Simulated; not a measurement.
Records of electronic-structure calculations.

```
GaMoPd in the AlB2 type: phonon-mediated transition temperature
1.0
     4.37588    0.00000    0.00000
    -2.18794    3.78963    0.00000
     0.00000    0.00000    2.75948
Mo Ga Pd
1 1 1
Direct
  0.00000 0.00000 0.00000
  0.33333 0.66667 0.50000
  0.66667 0.33333 0.50000
# method: DFT PBE, scalar-relativistic, plane waves, PAW; PAW set soft_1
# program: unnamed code
# settings of one run: cutoff 420 eV, 9×9×9 k-mesh, Methfessel-Paxton occupations, smearing width 0.2 eV, 12×12×16 scattering mesh, 3×3×3 q-mesh, PAW set soft 1
# cost: 9 runs, 14 min in all on 4 threads of AMD EPYC 9R45, shared host (the runs of this entry)
# notes: The structure was built from a prototype and need not be the compound’s stable phase. The resistivity is not converged: the component that moves most changes by 62 % between the two finest meshes at 300 K. The structure is a hand-built model. By the run’s own test λ is not converged in the fine mesh: it moves by 12 % between the two finest, and by up to 17 % in the other runs. The run’s transport test calls it not converged in the mesh; ρ(300 K) moves by 62 % in the component that moves most. The compound is a prototype filled by a generator; whether it can be made, and whether it orders so, was not tested. [rest of the remark cut]
# meshes: q 3×3×3, k 9×9×9, scattering 12×12×16
# coupling constant λ: 1.09
# log mean phonon energy ħω_log: 11.4 meV
# Allen–Dynes Tc at μ* = 0.1: 11.2 K
# Allen–Dynes Tc at μ* = 0.13: 9.69 K
# anisotropic Eliashberg Tc at μ* = 0.1: 11.1 K
# anisotropic Eliashberg Tc at μ* = 0.13: 9.52 K
```

[Logs are printed without paths, hosts, clocks, repeated set-up lines and the standing remarks that a program may print on its own settings, such as how far it seeks lower states.]

[Hosts, paths, dates, database ids (printed as entryN), source tags and the programs' standing remarks are cut or masked in the printed files.]
